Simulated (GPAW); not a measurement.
# Calculated records

**TaGe2N4 monolayer: simulated STM images**

The cell holds 7 atoms: 4 N, 2 Ge and 1 Ta. Its edges and angles: a = 3.042 Å, b = 3.042 Å, c = 23.532 Å, α = 90.0°, β = 90.0°, γ = 120.0°. Vacuum lies along c.

```yaml
method: GPAW, PAW setups; slab in vacuum (and 1 further level or step)
program: GPAW 26.7.0
settings_of_one_run: mode pw, cutoff 500 eV, PBE, k mesh (12, 12), fermi-dirac smearing, smearing width 0.05 eV, nbands 200, dipole on, probe 5.8 Å, height 3.5 Å, vac 8 Å, STM (-1, 1) V, collinear spin, starting moments 0 0 0 1 0 0 0 μB
cost: 2 runs, 1.7 h in all on 1 thread of Intel Xeon Platinum 8175M at 2.50GHz (Skylake/Cascade Lake), shared host (the runs of this entry)
notes: The images are of Tersoff-Hamann type: an s-wave tip, no tip-sample forces, heights closer than in a microscope. One magnetic start was tried; another order may lie lower. The layer’s cell and atoms come from the relaxation; spin-orbit coupling and temperature are left out.
work_function_upper_and_lower_face: 5.532 and 5.550 eV
dipole_along_the_normal: 0.0023 e Å, near the numerical noise
corrugation_at_minus_1_v: 0.369 Å
corrugation_at_1_v: 0.0900 Å as printed, 0.070 Å or less without short-wave noise
```

At 1 V GPAW's map carries short-wave noise, which can't be real at this height: without waves under 1.5 Å it spans 0.070 Å against 0.090 Å printed. The reading below uses the filtered value, which may still be too high. The corrugation at constant current is largest at -1 V, where the tip height varies by 0.37 Å over the cell. Negative sample bias images filled states, positive bias empty ones.

[Logs are printed without paths, hosts, clocks, repeated set-up lines and the standing remarks that a program may print on its own settings, such as how far it seeks lower states.]

[Hosts, paths, dates, database ids (printed as entryN), source tags and the programs' standing remarks are cut or masked in the printed files.]
